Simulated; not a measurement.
# BaTiO3 (Barioperovskite): band gap by G0W0 on LDA

Aim: the quasiparticle gap of BaTiO3 (Barioperovskite), starting from LDA.

Main program and level: unnamed code; LDA, then G0W0 on it, plane waves, PAW.

**1. The starting structure**

Symmetry: Amm2, No. 38, orthorhombic system. Conventional cell: a = 3.986 Å, b = 5.674 Å, c = 5.690 Å, α = 90.00°, β = 90.00°, γ = 90.00°. Nearest to Ba lie 12 O at 2.77 to 2.92 Å. Ti has 6 O at 1.93 to 2.09 Å nearest. O has 2 Ti at 2.00 Å and 4 Ba at 2.77 to 2.92 Å nearest. O has 2 Ti at 1.93 to 2.09 Å and 4 Ba at 2.81 to 2.84 Å nearest. Farther neighbours and most contacts between anions are not listed.

The cell and positions come from the Crystallography Open Database and are kept as given unless a step says otherwise. Spin-orbit coupling is left out unless a step names it. The default PAW set here is soft_2. Its files were made with PBE.

**2. Bands along the symmetry lines**

Levels along a band path and on the mesh show where this functional puts the band edges.

This step: DFT, LDA, plane waves, PAW.

Contents of input.yaml:

```yaml
crystal:
  lattice:
    - [3.9855, 0.0, 0.0]
    - [0.0, 2.8369, 2.84515]
    - [0.0, -2.8369, 2.84515]
  atoms:
    - { symbol: Ba, position: [0.0, 0.0, 0.0] }
    - { symbol: Ti, position: [0.5, 0.5124, 0.5124] }
    - { symbol: O, position: [0.0, 0.4874, 0.4874] }
    - { symbol: O, position: [0.5, 0.50524, 0.99184] }
    - { symbol: O, position: [0.5, 0.99184, 0.50524] }
kpoints:
  mp_grid: { grid: [6, 6, 6] }
  band_path:
    path:
      - [[0.0, 0.0, 0.0], [0.0, 0.5, 0.5], [0.0, 0.50144773, 0.49855227]]
      - [[0.0, 0.49855227, -0.49855227], [0.0, 0.0, 0.0], [0.5, 0.0, 0.0], [0.5, 0.49855227, -0.49855227]]
      - [[0.5, 0.50144773, 0.49855227], [0.5, 0.5, 0.5], [0.0, 0.5, 0.5]]
      - [[0.0, 0.0, 0.0], [0.0, 0.5, 0.0], [0.5, 0.5, 0.0], [0.5, 0.0, 0.0], [0.5, 0.5, 0.5]]
    npoints: 10
hamiltonian:
  xc: lda
scf:
  occupations: { method: fermi_dirac, width: 0.02 }
  n_extra_bands: 5
output:
  eigenvalues: true
  write_density: true
  write_potential: true
  elf: true
  volumetric_format: npy
```

Started as:

```bash
> dft run input.yaml --threads 3 --pin off --max-ram 92160MiB --backend cuda --events-out ev --progress --plain --runs-dir out --devices 1 --max-vram 13GiB
```

Numbers of over 12 decimals in the logs are rounded to 6 here.

Log:

```text
scf.n_extra_bands = 5 over 20 filled bands (N_el = 40.0): the run solves 25 bands
GPUs: using 1 of 1 available (devices: 1).
Engine: dft, x86_64-unknown-linux-gnu
Pseudopotentials: kind: paw
Pseudopotential: Ba, paw, valence charge 10, recommended cutoff 420 eV (normal), Ba.paw
Pseudopotential: Ti, paw, valence charge 12, recommended cutoff 420 eV (normal), Ti.paw
Pseudopotential: O, paw, valence charge 6, recommended cutoff 420 eV (normal), O.paw
Functional definition: SPW92
  exchange = slater_x
  correlation = pw_c
device memory: the entry about to start is reckoned to put 1.8 GiB on a device that reports 71.0 GiB free (of which the cap on the GPU budget leaves the run 13.0 GiB)
GPU FFT provider: cuFFT
GPU libraries: cuBLAS 13.8.2, cuFFT 12.4.0, cuSOLVER 12.3.4
Crystal: 5 atoms, lattice volume = 64.337 Å³
Basis set: ecut = 420 eV, 1249 PW (Γ)
Bands: 25, of which v1, the nominal top of the filled ones, is band 20 counted from 1 (19 counted from 0)
Symmetry: 4 space group operations
Space group: Amm2 (ITA 38), of the structure as read, at distance tolerance 4.0e-5 Å
k-points: 52 of 216 (time reversal used)
Non-local potential: Ba, projectors of the file, l = 0: 3, l = 1: 2, l = 2: 2, l = 3: 2
Non-local potential: Ti, projectors of the file, l = 0: 3, l = 1: 2, l = 2: 3, l = 3: 1
Non-local potential: O, projectors of the file, l = 0: 2, l = 1: 2, l = 2: 1
PAW form: soft (Blöchl's): semilocal exchange-correlation on the pseudo side does not see the compensation charge
PAW frozen core: Ba, regenerated for the run's functional, and the local potential with it (the file was generated under x = pbe(κ = 0.804, μ = 0.219515), c = pbe(β = 0.066725))
PAW frozen core: Ti, regenerated for the run's functional, and the local potential with it (the file was generated under x = pbe(κ = 0.804, μ = 0.219515), c = pbe(β = 0.066725))
PAW frozen core: O, regenerated for the run's functional, and the local potential with it (the file was generated under x = pbe(κ = 0.804, μ = 0.219515), c = pbe(β = 0.066725))
PAW one-centre angular grid: Ba, 194 points (default); XC on 64 Gauss nodes
PAW one-centre angular grid: Ti, 590 points (default); XC on 64 Gauss nodes
PAW one-centre angular grid: O, 110 points (default); XC on 64 Gauss nodes
Initial density: superposition of atomic densities (neutral atoms: chi_scale 0, normalization atom), corrected by the library's trained network
Initial wavefunctions: pseudopotential atomic-orbital guess
GPU buffer pool allocated for 19683 grid points (all kernels)
GPU transforms: local potential and band sums: pruned to the plane-wave sphere, on 27×27×27
Functional: x = slater, c = lda
SCF iter   1: F=—  HF=-9904.445636 eV  |F-HF|=—  |Δ(HF+E_count)|=         —  Δρ=1.93e-2  dr2=2.36e-1  ethr=1.77e-3  ⟨swp⟩=6.6  Hψ=6610  notcnv=0
preconditioner: auto → Resta (q_TF=auto, 2.521 Å⁻¹)  ε∞=6.0  [insulator: Δε(μ)=1.571 eV  Ē_g=11.721 eV  σ=0.020 eV  W_gap=1.00  n_scr=18 (ndim 8)  ℏωp=26.2 eV  f_vac=0.000  D(μ)=0.00/eV (n_scr^D=0)  ε∞_Penn≈6.0]
SCF iter   2: F=—  HF=-9904.403741 eV  |F-HF|=—  |Δ(HF+E_count)|=   4.19e-2  Δρ=6.09e-3  dr2=2.99e-2  ethr=5.90e-4  ⟨swp⟩=2.8  Hψ=2506  notcnv=0  defer=51
SCF iter   3: F=—  HF=-9904.399439 eV  |F-HF|=—  |Δ(HF+E_count)|=   4.30e-3  Δρ=2.15e-3  dr2=3.92e-3  ethr=7.48e-5  ⟨swp⟩=2.0  Hψ=1839  notcnv=0  defer=52
SCF iter   4: F=—  HF=-9904.398741 eV  |F-HF|=—  |Δ(HF+E_count)|=   6.98e-4  Δρ=1.91e-4  dr2=3.59e-5  ethr=9.79e-6  ⟨swp⟩=2.0  Hψ=2256  notcnv=0  defer=52
SCF iter   5: F=—  HF=-9904.398707 eV  |F-HF|=—  |Δ(HF+E_count)|=   3.43e-5  Δρ=3.16e-5  dr2=7.33e-7  ethr=8.96e-8  ⟨swp⟩=2.4  Hψ=2159  notcnv=0  defer=52
SCF iter   6: F=-9904.398706 eV  HF=-9904.398707 eV  |F-HF|=1.06e-8  |Δ(HF+E_count)|=   2.30e-7  Δρ=6.61e-6  dr2=2.53e-8  ethr=2.50e-10  ⟨swp⟩=8.4  Hψ=5233  notcnv=0
SCF 1 converged in 6 iterations: F = -9904.398706 eV  dr2 = 2.53e-8
  greatest PAW one-centre occupation: 0.999 electrons in one spin orbital (limit 2), on the Ti atom at site 1 (counted from 0), in its partial waves of l = 0
device memory: the entry about to start is reckoned to put 2.2 GiB on a device that reports 74.0 GiB free (of which the cap on the GPU budget leaves the run 13.0 GiB)
NSCF: frozen V_eff on 114 k-points, pencils in batches of 32, up to order 112
SCF converged after 6 iterations
Free energy (F): -9904.398706 eV
Harris-Foulkes:  -9904.398707 eV  (|F-HF|=1.06e-8)
Internal energy: -9904.398706 eV  (E = F + TS)
E sigma→0 (E₀):  -9904.398706 eV
Fermi energy:    10.800626 eV
--- Per-component energies (eV) ---
  E_band       = -151.865174
  E_kinetic    = 964.489160
  E_local      = -2107.464345  (includes V_loc(G=0)·N_el)
  E_nonlocal   = 215.994807
  E_hartree    = 816.240515
  E_xc         = -484.726582
  E_vxc        = -541.949364  (∫ρ·V_xc dr)
  E_paw        = -6494.582077  (= ΣΔE_a)
  E_vpaw       = -315.423392  (= ΣTr[D̂ρ^β])
  E_aug_tail   = 0.007514  (compensation charges beyond the density's cutoff)
  E_ewald      = -2815.256928
  E_core_change = 0.899230  (= ΣΔE_core)
  E_smearing   = -0.000000  (= −TS)
  E_closure    = -0.000000  (closes the sum)
  Σ components = -9904.398706   (vs F -9904.398706, Δ=0.00e0)
--- Band table (eV; the first three rows and the last of 52) ---
  k-point 0: bands = [... 16 lower, 8.7470, 9.5542, 9.6641, 9.7099, 11.6994, 11.7627, 11.9265, 13.9824, ... 1 higher]
  k-point 1: bands = [... 16 lower, 8.5896, 9.0924, 9.4158, 9.5392, 11.8207, 12.2277, 12.3012, 14.0171, ... 1 higher]
  k-point 2: bands = [... 16 lower, 8.2374, 8.3343, 9.1860, 9.2777, 11.8942, 13.0398, 13.0824, 14.0166, ... 1 higher]
  k-point 51: bands = [... 16 lower, 7.5371, 9.8249, 9.8637, 9.8739, 14.0569, 14.0985, 14.1100, 16.5348, ... 1 higher]
```

Elapsed: 5.7 s, on 1 × NVIDIA H100 80GB HBM3 (shared by 6 runs) with 3 threads of AMD EPYC 7R13 (Zen 3), shared host; peak memory 0.94 GiB; 3.9 s of CPU time.

In the SCF lines HF is the Harris–Foulkes energy and dr2 the Hartree energy of the density residual, in eV; the loop may stop once dr2 is under the threshold and the program's other checks hold. Hψ counts applications of the Hamiltonian.

This step gave:

- filled bands: 20
- gap: 1.826 eV
- valence top at: T
- conduction bottom at: Γ
- least direct gap: 1.989 eV

Over mesh and path the gap is 1.826 eV, from k = (0.500, 0.500, 0.500) to k = Γ. The least direct gap found is 1.989 eV, at k = Γ.

Electronic bands along the path, in eV, zero at the top of the highest nominally filled band:

```
     point  band 17  band 18  band 19  band 20  band 21  band 22  band 23  band 24
         Γ    -1.13    -0.32    -0.21    -0.16     1.83     1.89     2.05     4.11
   halfway    -1.49    -1.02    -1.00    -0.47     2.84     2.86     3.11     4.70
         Y    -1.64    -0.87    -0.83    -0.10     3.56     3.62     3.97     4.97
   halfway    -1.64    -0.87    -0.83    -0.10     3.56     3.62     3.97     4.97
        C0    -1.64    -0.87    -0.83    -0.10     3.56     3.62     3.97     4.97
jump to Σ0    -1.64    -0.87    -0.83    -0.10     3.56     3.62     3.97     4.97
   halfway    -1.45    -1.05    -0.97    -0.49     2.71     2.97     3.10     4.70
         Γ    -1.13    -0.32    -0.21    -0.16     1.83     1.89     2.05     4.11
   halfway    -1.56    -1.20    -0.50    -0.50     1.93     2.75     2.79     4.11
         Z    -1.82    -1.73    -0.79    -0.74     2.00     3.52     3.60     4.09
   halfway    -2.17    -0.93    -0.59    -0.52     3.32     3.73     3.82     5.94
        A0    -2.34    -0.05    -0.01     0.00     4.18     4.22     4.24     6.66
jump to E0    -2.34    -0.05    -0.01     0.00     4.18     4.22     4.24     6.66
   halfway    -2.34    -0.05    -0.01     0.00     4.18     4.22     4.24     6.66
         T    -2.34    -0.05    -0.01     0.00     4.18     4.22     4.24     6.66
   halfway    -2.37    -0.52    -0.51    -0.07     3.84     3.87     4.10     6.27
         Y    -1.64    -0.87    -0.83    -0.10     3.56     3.62     3.97     4.97
 jump to Γ    -1.13    -0.32    -0.21    -0.16     1.83     1.89     2.05     4.11
   halfway    -1.45    -1.22    -0.58    -0.47     1.99     2.77     2.83     4.14
         S    -1.85    -1.68    -0.79    -0.71     2.05     3.54     3.57     4.14
   halfway    -1.36    -1.35    -1.01    -0.48     2.82     3.56     3.66     4.73
         R    -1.70    -0.86    -0.84    -0.05     3.58     3.59     3.97     4.84
   halfway    -1.39    -1.37    -1.06    -0.48     2.83     3.57     3.69     4.70
         Z    -1.82    -1.73    -0.79    -0.74     2.00     3.52     3.60     4.09
   halfway    -2.18    -0.92    -0.56    -0.52     3.33     3.77     3.79     5.94
         T    -2.34    -0.05    -0.01     0.00     4.18     4.22     4.24     6.66
```

Valence density in the ac plane of the conventional cell at fractional y = 0.000, with atoms of Ba and Ti and O within 0.2 Å of it. It is the smooth field of the valence electrons, not physical close to the nuclei.

Ten steps, logarithmic in the rise over the least value, from '0' (0.0 e/Å³) to '9' (9.5 e/Å³), each cell a mean:
```
45553100013554
55542100013455
55431100012345
33211111111233
21111111110111
21111222211111
43222456532233
65434789853356
87645899974468
98645899974579
87534688853468
65422456532346
33211122211123
21100111100112
22110011100122
44321000001344
55532000012455
45542100013555
24553100024553
```
Columns run along a (4.0 Å), rows up along c (5.7 Å), edges of the conventional cell, whose origin can differ from the input's. Atoms in or near the plane, at fractional coordinates: Ba at (0.00, 0.00), Ti at (0.50, 0.51), O at (0.00, 0.49).

ELF in the ac plane of the conventional cell at fractional y = 0.000, with atoms of Ba and Ti and O within 0.2 Å of it. It is the smooth field of the valence electrons, not physical close to the nuclei.

Values, 19 rows by 14 columns, each cell a mean:
```
0.08 0.36 0.75 0.85 0.55 0.17 0.03 0.02 0.06 0.30 0.73 0.85 0.62 0.19
0.57 0.72 0.83 0.75 0.36 0.09 0.03 0.03 0.04 0.17 0.55 0.81 0.80 0.65
0.84 0.83 0.75 0.47 0.15 0.06 0.06 0.06 0.05 0.08 0.26 0.62 0.80 0.84
0.66 0.58 0.40 0.16 0.07 0.07 0.09 0.09 0.08 0.07 0.09 0.26 0.48 0.63
0.18 0.15 0.09 0.05 0.06 0.08 0.09 0.10 0.09 0.07 0.05 0.06 0.11 0.17
0.23 0.20 0.13 0.07 0.05 0.07 0.09 0.11 0.08 0.06 0.05 0.09 0.16 0.22
0.64 0.58 0.41 0.14 0.09 0.21 0.36 0.40 0.31 0.15 0.07 0.25 0.49 0.62
0.79 0.78 0.64 0.24 0.22 0.48 0.56 0.53 0.56 0.38 0.14 0.43 0.72 0.80
0.61 0.75 0.73 0.33 0.35 0.56 0.34 0.18 0.47 0.53 0.22 0.54 0.77 0.70
0.38 0.66 0.75 0.38 0.35 0.55 0.33 0.16 0.46 0.52 0.24 0.59 0.76 0.55
0.65 0.76 0.75 0.38 0.22 0.47 0.57 0.55 0.55 0.37 0.19 0.59 0.78 0.72
0.80 0.78 0.66 0.31 0.10 0.20 0.37 0.43 0.31 0.14 0.13 0.48 0.72 0.79
0.57 0.51 0.37 0.16 0.06 0.06 0.09 0.11 0.08 0.05 0.08 0.25 0.44 0.55
0.18 0.15 0.10 0.06 0.05 0.06 0.07 0.08 0.07 0.05 0.05 0.07 0.12 0.17
0.37 0.31 0.20 0.08 0.05 0.06 0.07 0.08 0.07 0.05 0.05 0.13 0.25 0.34
0.80 0.76 0.62 0.34 0.10 0.05 0.05 0.06 0.05 0.06 0.17 0.48 0.69 0.78
0.74 0.81 0.83 0.67 0.29 0.08 0.04 0.04 0.04 0.13 0.46 0.77 0.83 0.78
0.26 0.52 0.80 0.84 0.51 0.15 0.03 0.02 0.05 0.26 0.70 0.85 0.71 0.38
0.02 0.24 0.70 0.87 0.62 0.21 0.03 0.01 0.07 0.36 0.78 0.84 0.52 0.09
```
Columns run along a (4.0 Å), rows up along c (5.7 Å), edges of the conventional cell, whose origin can differ from the input's. Atoms in or near the plane, at fractional coordinates: Ba at (0.00, 0.00), Ti at (0.50, 0.51), O at (0.00, 0.49).

(Continued in part 2 of 2.)

[Paths, hosts, dates, memory and timing lines, banners, echoed tables and standing remarks are left out of the program output.]

[Logs are printed without paths, hosts, clocks, repeated set-up lines and the standing remarks that a program may print on its own settings, such as how far it seeks lower states.]

[Runs of the session that timed out or met a known fault of the program may be left out.]

[Cells called generated may have been cut or substituted from an entry of the Crystallography Open Database or the Materials Project.]

[Hosts, paths, dates, database ids (printed as entryN), source tags and the programs' standing remarks are cut or masked in the printed files.]

[Where an RPA ε∞ is given, it is that of the G0W0 mesh and is not shown converged in it. Names of k-points follow the symmetry that the program found, which can be lower than the space group named. Band edges on a path are those of the sampled points; other points can move an edge, and change direct to indirect where valleys lie close.]

[Hybrid gaps are those of their k-mesh and are not shown converged in it.]
